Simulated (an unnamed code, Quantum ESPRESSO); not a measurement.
# 1T-HfSSe, 1 layer against a metal electrode: the electrode's level over the Fermi level at a withheld member of a series

**Set-up.** Quantum ESPRESSO 7.5, PBE, GBRV ultrasoft. The slab is relaxed neutral under PBE-D3(BJ), then held. ESM with bc3: vacuum below and a metal electrode about 6 Å above the top atoms. Fermi-Dirac smearing of 0.004 Ry and a dense mesh. Charges are set per cell from the starting area. The series steps the charge of the slab (positive: electrons removed).

```tsv
charge of the slab	electrode's level over the Fermi level (eV)
1 ×10¹³ e/cm²	6.729
2 ×10¹³ e/cm²	7.764
4.5 ×10¹³ e/cm²	10.313
6 ×10¹³ e/cm²	11.842
7 ×10¹³ e/cm²	12.865
8 ×10¹³ e/cm²	13.892
```

One more run was made and is withheld. What is the electrode's level over the Fermi level at 3 ×10¹³ e/cm²?

By hand: The rows at 2 ×10¹³ e/cm² and 4.5 ×10¹³ e/cm² give a slope of (10.313 − (7.764))/(4.5 − (2)) = 1.02, so a straight line gives 8.784 eV. A parabola through these and the row at 1 ×10¹³ e/cm² gives 8.790 eV.

**Check.** 8.787 eV. The line misses by −0.003 and the parabola by +0.003 eV. Both misses are under 5 % of the step from the nearer row.

Caveats: Vacuum fills the gap; ions don't answer the charge; added electrons can spill towards the electrode at the most negative charges. Charges count on the starting cell, which the relaxation changed by some per cent. Members without a usable value, or on the other side of zero field or charge, are not listed.

Measured cost of this study's runs, whether or not they are used above (Quantum ESPRESSO's pw.x, SCF, PBE, HfSeS, 3 atoms, k-mesh 24×24×1, cutoff 40 Ry): 10 runs, 65 s to 1.8 min each, on 4 MPI ranks of AMD EPYC 7R13 (Zen 3), shared host.

[Logs are printed without paths, hosts, clocks, repeated set-up lines and the standing remarks that a program may print on its own settings, such as how far it seeks lower states.]
